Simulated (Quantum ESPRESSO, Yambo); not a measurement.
# A GW chain in Yambo: Te2W (2H monolayer), part 3 of 3

Wanted: ground state, empty states, screening and self-energy for Te2W (2H monolayer).

Quantum ESPRESSO 7.5 and Yambo 5.3.0; PBE and many-body steps on it, plane waves. Known limits of the many-body steps: not at the basis limit; no spin-orbit coupling.

So far. Step 3 (Bands along the symmetry lines): The gap is 1.053 eV, as in the run before at this level. Step 4 (Empty states on the mesh, 6×6×1 mesh, 118 bands): On this mesh the gap is 1.053 eV.

### Step 6. Screening and self-energy, 6×6×1 mesh, 118 bands, screening to 108.8 eV

G0W0 replaces the xc potential by the self-energy, built once from these orbitals. Only a window of levels is corrected, while the sums run over the empty bands that the input names.

This step: G0W0 on PBE, plane waves, norm-conserving pseudopotentials.

The input, gw1.in:

```
HF_and_locXC
gw0
dyson
ppa
em1d
rim_cut
rim_w
RandQpts= 3000000
RandGvec= 100 RL
CUTGeo= "slab z"
RandGvecW= 9 RL
EXXRLvcs= 88 Ry
VXCRLvcs= 352 Ry
Chimod= "HARTREE"
% BndsRnXp
 1 | 118 |
%
NGsBlkXp= 8 Ry
% LongDrXp
 1 | 1 | 0 |
%
% GbndRnge
 1 | 118 |
%
DysSolver= "n"
ExtendOut
PPAPntXp= 27.21138 eV
% QPkrange
 7 | 7 | 30 | 33 |
 1 | 1 | 30 | 33 |
%
```

The run is started by

```bash
> OMP_NUM_THREADS=2 mpirun -n 2 yambo -F gw1.in -J gw1 -C gw1 > gw1.log
```

Output:

```text
 Yambo, version 5.3.0

 [02] CORE Variables Setup
 =========================

  [... cell, symmetries and grids as in the set-up ...]

  [02.05] Energies & Occupations
  ==============================

  [X] === General ===
  [X] Electronic Temperature                        :  0.000000  0.000000 [eV K]
  [X] Bosonic    Temperature                        :  0.000000  0.000000 [eV K]
  [X] Finite Temperature mode                       : no
  [X] El. density                                   :  0.33173E+24 [cm-3]
  [X] Fermi Level                                   :  2.905434 [eV]

  [X] === Gaps and Widths ===
  [X] Conduction Band Min                           :  1.052802 [eV]
  [X] Valence Band Max                              :  0.000000 [eV]
  [X] Filled Bands                                  :  31
  [X] Empty Bands                                   :   32  118
  [X] Direct Gap                                    :  1.052802 [eV]
  [X] Direct Gap localized at k                     :   7
  [X] Indirect Gap                                  :  1.052802 [eV]
  [X] Indirect Gap between kpts                     :   7   7
  [X] Last valence band width                       :  0.858507 [eV]
  [X] 1st conduction band width                     :  1.955888 [eV]

 [03] Transferred momenta grid and indexing
 ==========================================

 IBZ Q-points                                      :   7
 BZ  Q-points                                      :   36

 K/Q-points units:
 rlu = crystal or reduced units; cc = cartesian coordinates; iku = interal k-units

 Q [1]          [rlu]:  0.000000  0.000000  0.000000
 Q [2]          [rlu]:  0.95346E-17  0.16667       0.0000
 Q [3]          [rlu]:  0.19069E-16  0.33333       0.0000
 Q [4]          [rlu]: -0.28604E-16 -0.50000       0.0000
 Q [5]          [rlu]:  0.166667  0.166667  0.000000
 Q [6]          [rlu]:  0.166667  0.333333  0.000000
 Q [7]          [rlu]:  0.333333  0.333333  0.000000

 [04] Coloumb potential Random Integration (RIM)
 ===============================================

 Performing RIM of v_slab

  [04.01] RIM initialization
  ==========================

  * Diagonal components only detected *

  8 x (sBL volume)        :  0.043705 [a.u.]
  sBZ random points       :  3000000
  Points outside the sBZ  :  24000829
  RL volume               :  0.196672 [a.u.]
  Integrated volume       :  0.196665 [a.u.]

  [04.02] RIM integrals
  =====================

  Gamma point sphere radius             :  0.042169 [a.u.]
  Points outside the sphere             :  2398884
  [Int_sBZ(q=0) 1/q^2]*(Vol_sBZ)^(-1/3) =:  7.596496
                                 should be <:  7.795600

  Summary of Coulomb integrals for non-metallic bands |Q|[au] RIM/Bare

  Q [1] 0.100000E-4 0.974459 * Q [2] 0.179593 1.054438
  Q [5] 0.311064 1.038380 * Q [3] 0.359185 1.031514
  Q [6] 0.475157 1.019609 * Q [4] 0.538778 1.015503
  Q [7] 0.622127 1.011610
  Non-periodic chartesian directions : none
  Optical renormalization            :  32.12534 [au]
  Polarizability dimension           : length

 [05] Coloumb potential CutOffslab
 =================================

 Cut directionsZ
 Slab Cutoff:Z
 Symmetry test passed : yes

 [06] Dipoles
 ============

  [06.01] Setup: observables and procedures
  =========================================

  [WARNING] [x,Vnl] slows the Dipoles computation. To neglect it rename the ns.kb_pp file

 [07] Dynamic Dielectric Matrix (PPA)
 ====================================

 [WR./gw1//ndb.pp]---------------------------------------------------------------
  Brillouin Zone Q/K grids (IBZ/BZ)                :    7   36    7   36
  RL vectors                                       :  21041 [WF]
  Coulomb cutoff potential                         : slab z
  Electronic Temperature                           :  0.000000 [K]
  Bosonic    Temperature                           :  0.000000 [K]
  PPA    diel. fun.  energies                      : Perdew, Burke & Ernzerhof(X)+Perdew, Burke & Ernzerhof(C)
  wavefunctions                                    : Perdew, Burke & Ernzerhof(X)+Perdew, Burke & Ernzerhof(C)
  Global Gauge                                     : length
  X matrix size                                    :   443
  X band range                                     :    1  118
  X e/h energy range                               : -1.000000 -1.000000 [eV]
  X Time ordering                                  : R
  X Hxc Kernel                                     : HARTREE
  X Drude frequency                                :  0.000000  0.000000
  X poles                                          :  100.0000 [o/o]
  RL vectors in the sum                            :  21041
  [r,Vnl] included                                 : yes
  Field direction                                  :  0.707107E-5  0.707107E-5   0.00000
  BZ energy Double Grid                            : no
  BZ energy DbGd points                            : 0
  BZ Q point size factor                           : -1.000000
  X Optical Averaged directions                    : none

 [08] Local Exchange-Correlation + Non-Local Fock
 ================================================

 [VXC] Plane waves :  140513
 [EXS] Plane waves :  17501

 QP @ state[ 1 ] K range:  1  1
 QP @ state[ 1 ] b range:   30   33
 QP @ state[ 2 ] K range:   7   7
 QP @ state[ 2 ] b range:   30   33

 [xc] Functional : Perdew, Burke & Ernzerhof(X)+Perdew, Burke & Ernzerhof(C)
 [xc] LIBXC used to calculate xc functional
  PP Number of Atomic Species                      :  2
  NLCC RL compoments                               :  140513
  PP Number of Atomic Species                      :  2
  NLCC RL compoments                               :  140513

 [xc] E_xc :  -48.53661 [Ha]
      E_xc :  -97.07322 [Ry]

  Local XC kind (lXC) : Perdew, Burke & Ernzerhof(X)+Perdew, Burke & Ernzerhof(C)
  Non-Local XC kind (nlXC) : Hartree-Fock

  Corrections @ K [1] :  [eV]
 <30|nlXC|30> = -16.56300 -0.21572E-17 <30|lXC|30> = -15.69488  0.000000
 <31|nlXC|31> = -14.81867 -0.73755E-17 <31|lXC|31> = -14.15310 -0.94408E-16
 <32|nlXC|32> = -10.57863  0.11768E-17 <32|lXC|32> = -14.71703  0.18882E-15
 <33|nlXC|33> = -10.57863  0.40293E-17 <33|lXC|33> = -14.71703 -0.23602E-16

  Corrections @ K [7] :  [eV]
 <30|nlXC|30> = -16.28233 -0.12708E-16 <30|lXC|30> = -14.08969  0.000000
 <31|nlXC|31> = -14.70626  0.74402E-18 <31|lXC|31> = -14.67858 -0.14161E-15
 <32|nlXC|32> = -11.44462  0.98266E-18 <32|lXC|32> = -15.56568 -0.18882E-15
 <33|nlXC|33> = -9.682329  0.73239E-18 <33|lXC|33> = -13.95755 -0.11801E-15

  [08.01] Hartree-Fock occupations report
  =======================================

  [Hartree-Fock] === General ===
  [Hartree-Fock] Electronic Temperature             :  0.000000  0.000000 [eV K]
  [Hartree-Fock] Bosonic    Temperature             :  0.000000  0.000000 [eV K]
  [Hartree-Fock] Finite Temperature mode            : no
  [Hartree-Fock] El. density                        :  0.33173E+24 [cm-3]
  [Hartree-Fock] Fermi Level                        :  2.905434 [eV]

  [Hartree-Fock] === Gaps and Widths ===
  [Hartree-Fock] Conduction Band Min                :  1.342309 [eV]
  [Hartree-Fock] Valence Band Max                   : -0.027685 [eV]
  [Hartree-Fock] Filled Bands                       :  31
  [Hartree-Fock] Empty Bands                        :   32  118
  [Hartree-Fock] Direct Gap                         :  1.971546 [eV]
  [Hartree-Fock] Direct Gap localized at k          :   5
  [Hartree-Fock] Indirect Gap                       :  1.369994 [eV]
  [Hartree-Fock] Indirect Gap between kpts          :   7   5
  [Hartree-Fock] Last valence band width            :  1.147408 [eV]
  [Hartree-Fock] 1st conduction band width          :  5.804780 [eV]

 [09] Dyson equation: Newton solver
 ==================================

  [09.01] RIM-W interpolation
  ===========================

  [WARNING] RIM-W works only for 2D semiconductors with slab cutoff
  Found compatible q grid: 2D
  q_min[ 1 ]:  0.16667      0.41677E-11   0.0000     [rlu]
   0.166667  0.083333  0.000000 [iku]
  q_min[ 2 ]:  0.95346E-17  0.16667       0.0000     [rlu]
  -0.10803E-10  0.16667       0.0000     [iku]
  G-vectors :   9
  G-vectors loaded:   63
  Number of interpolated frequencies:  2

  Evaluating coefficients q = 0
  Evaluating coefficients q = 0

  [09.02] RIM-W integrals
  =======================

  8 x (sBL volume)        :  0.043705 [a.u.]
  sBZ random points       :  3000000
  Points outside the sBZ  :  24000829
  RL volume               :  0.196672 [a.u.]
  Integrated volume       :  0.196665 [a.u.]

  [09.03] RIM integrals
  =====================

  Comparison between head Wc = W - v averages: < Wc > [au] RIM-W/RIM

   < -Wc [Q = 1] > 0.427113E-1 0.847431E-4 * < -Wc [Q = 2] > 0.005417 0.005234
   < -Wc [Q = 3] > 0.967609E-3 0.949329E-3 * < -Wc [Q = 4] > 0.330501E-3 0.327155E-3
   < -Wc [Q = 5] > 0.001403 0.001370 * < -Wc [Q = 6] > 0.465011E-3 0.459893E-3
   < -Wc [Q = 7] > 0.223782E-3 0.222295E-3

  Comparison between head Wc = W - v averages: < Wc > [au] RIM-W/RIM

   < -Wc [G = 1,G`=0] > 0.427113E-1 0.847431E-4 * < -Wc [G = 2,G`=0] >-0.002461 0.000000
   < -Wc [G = 3,G`=0] >-0.002461 0.000000 * < -Wc [G = 4,G`=0] >-0.347417E-4  0.00000
   < -Wc [G = 5,G`=0] >-0.347417E-4  0.00000 * < -Wc [G = 6,G`=0] > 0.174972E-3  0.00000
   < -Wc [G = 7,G`=0] > 0.174972E-3  0.00000 * < -Wc [G = 8,G`=0] >-0.176176E-4  0.00000
   < -Wc [G = 9,G`=0] >-0.176176E-4  0.00000

 [10] G0W0 (W PPA)
 =================

 [  GW  ] Bands range     :    1  118
 [GW/PPA] G damping       :  0.100000 [eV]

 QP @ state[ 1 ] K range:  1  1
 QP @ state[ 1 ] b range:   30   33
 QP @ state[ 2 ] K range:   7   7
 QP @ state[ 2 ] b range:   30   33

  Sc/G bands                                       :    1  118
  Sc/G damping                                     :  0.100000 ev
  Sc bands terminator                              : no
  Sx RL components                                 :  17501

  QP @ state[ 1 ] K range                          :  1  1
  QP @ state[ 1 ] b range                          :   30   33
  QP @ state[ 2 ] K range                          :   7   7
  QP @ state[ 2 ] b range                          :   30   33
  GF energies kind                                 : Perdew, Burke & Ernzerhof(X)+Perdew, Burke & Ernzerhof(C)
  GF WF`s kind                                     : Perdew, Burke & Ernzerhof(X)+Perdew, Burke & Ernzerhof(C)
  Xs energies kind                                 : Perdew, Burke & Ernzerhof(X)+Perdew, Burke & Ernzerhof(C)
  Xs WF`s kind                                     : Perdew, Burke & Ernzerhof(X)+Perdew, Burke & Ernzerhof(C)

 [14] Game Over & Game summary
```

Hardware: 2 MPI ranks of Arm Neoverse V2, shared host.

This step gave:

```yaml
g0w0_gap_on_the_points_computed: 1.762 eV
starting_gap_on_the_mesh: 1.053 eV
k_of_the_valence_top: 0.3333, 0.3333, 0
k_of_the_conduction_bottom: 0.3333, 0.3333, 0
least_direct_g0w0_gap_on_the_computed_points: 1.762 eV
z_at_the_valence_top: 0.7327
z_at_the_conduction_bottom: 0.7273
```

The gap on the mesh goes from 1.05 eV to 1.76 eV, a correction of +0.71 eV.

Limits: finite bands, cutoff and mesh; no spin-orbit coupling. v1 is the top filled band, c1 the lowest empty one. The levels before and after the correction (eV, zero at the valence-band top of each column):

```
           conduction bottom  valence top
Kohn-Sham               1.05         0.00
     G0W0               1.76         0.00
```

```
                        level  energy (eV)
Kohn-Sham  (0.333 0.333 0) v2       -1.895
Kohn-Sham  (0.333 0.333 0) v1        0.000
Kohn-Sham  (0.333 0.333 0) c1        1.053
Kohn-Sham  (0.333 0.333 0) c2        2.066
     G0W0  (0.333 0.333 0) v2       -2.303
     G0W0  (0.333 0.333 0) v1        0.000
     G0W0  (0.333 0.333 0) c1        1.762
     G0W0  (0.333 0.333 0) c2        2.680
```

### Step 7. Where the time went

Times are wall times on the hardware named with each run, good to a factor of about two.

```
                          step     time  memory (GiB)
                  ground state     67 s          0.94
bands along the symmetry lines     19 s          0.69
      empty states on the mesh     51 s           1.2
```

### Step 8. Outcome

```yaml
pbe_gap: 1.05 eV, direct
g0w0_gap_on_the_mesh: 1.76 eV
gw_settings: 6×6×1 mesh, 118 bands, screening to 108.8 eV, Godby-Needs plasmon pole
known_limits: not at the basis limit; no spin-orbit coupling
```

In words: G0W0 moves the gap on the mesh from 1.05 eV to 1.76 eV (+0.71 eV), with Z of 0.73 and 0.73 at the edges. Only 2 of the mesh's irreducible points were corrected, so a valley elsewhere could overtake. The dearest step here is «screening and self-energy». Bands and cutoff are finite, so the gap is not at the basis limit. The miss can reach some tenths of an eV and take either sign; the mesh is an error of its own. In the G0W0 run levels were corrected at 2 k points alone, so a gap called «on the mesh» is the least over those, and an edge elsewhere would be missed. The many-body steps are scalar-relativistic: spin-orbit coupling is not in them.

[Paths, hosts, dates, memory and timing lines, banners, echoed tables and standing remarks are left out of the program output.]

[Logs are printed without paths, hosts, clocks, repeated set-up lines and the standing remarks that a program may print on its own settings, such as how far it seeks lower states.]

[Runs of the session that timed out or met a known fault of the program may be left out.]

[Hosts, paths, dates, database ids (printed as entryN), source tags and the programs' standing remarks are cut or masked in the printed files.]
